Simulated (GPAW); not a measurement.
Entries from a set of simulations; values are calculated unless marked as measured.

## STM contrast on H-SiSi-Cl chair monolayer

The cell holds 4 atoms: 1 Cl, 2 Si and 1 H. Cell: a = 3.917 Å, b = 3.917 Å, c = 22.310 Å, α = 90.0°, β = 90.0°, γ = 120.0°. Vacuum lies along c.

- method: GPAW, PAW setups; slab in vacuum (and 1 further level or step)
- program: GPAW 26.7.0
- settings of one run: mode pw, cutoff 500 eV, PBE, k mesh (9, 9), fermi-dirac smearing, smearing width 0.05 eV, nbands 200, dipole on, probe 6.8 Å, height 4 Å, vac 9 Å, STM (-0.5, 0.5) V
- cost: 2 runs, 8.8 min in all on 1 thread of Arm Neoverse V1, shared host (the runs of this entry)
- notes: The levels nearest the Fermi level on the mesh lie 1.83 eV apart, so the slab is gapped there: the smearing puts the Fermi level inside the gap, and from either face the ionisation energy is the work function plus 0.91 eV. Both are Kohn-Sham levels on the mesh, and semilocal gaps are too small, so the affinity tends to come out too large and the ionisation energy too small. The relaxation of atoms and cell ran in a fully periodic cell without the dipole layer, so the atoms of this polar layer felt a small spurious field. The layer’s cell and atoms come from the relaxation; spin-orbit coupling and temperature are left out.
- work function, upper and lower face (Fermi level placed in the gap by the smearing): 4.034 and 5.190 eV
- ionisation energy from the upper face (highest filled level on the mesh): 4.95 eV
- electron affinity from the upper face (lowest empty Kohn-Sham level on the mesh): 3.12 eV
- dipole along the normal: 0.0848 e Å

With plane waves and PBE the ionisation energy from the upper face is 4.95 eV and the Kohn-Sham electron affinity 3.12 eV. The two faces differ by 1.2 eV, the step that the slab's dipole makes (e p/(ε0 A) gives 1.2 eV), so the dipole layer is needed.

[Hosts, paths, dates, database ids (printed as entryN), source tags and the programs' standing remarks are cut or masked in the printed files.]
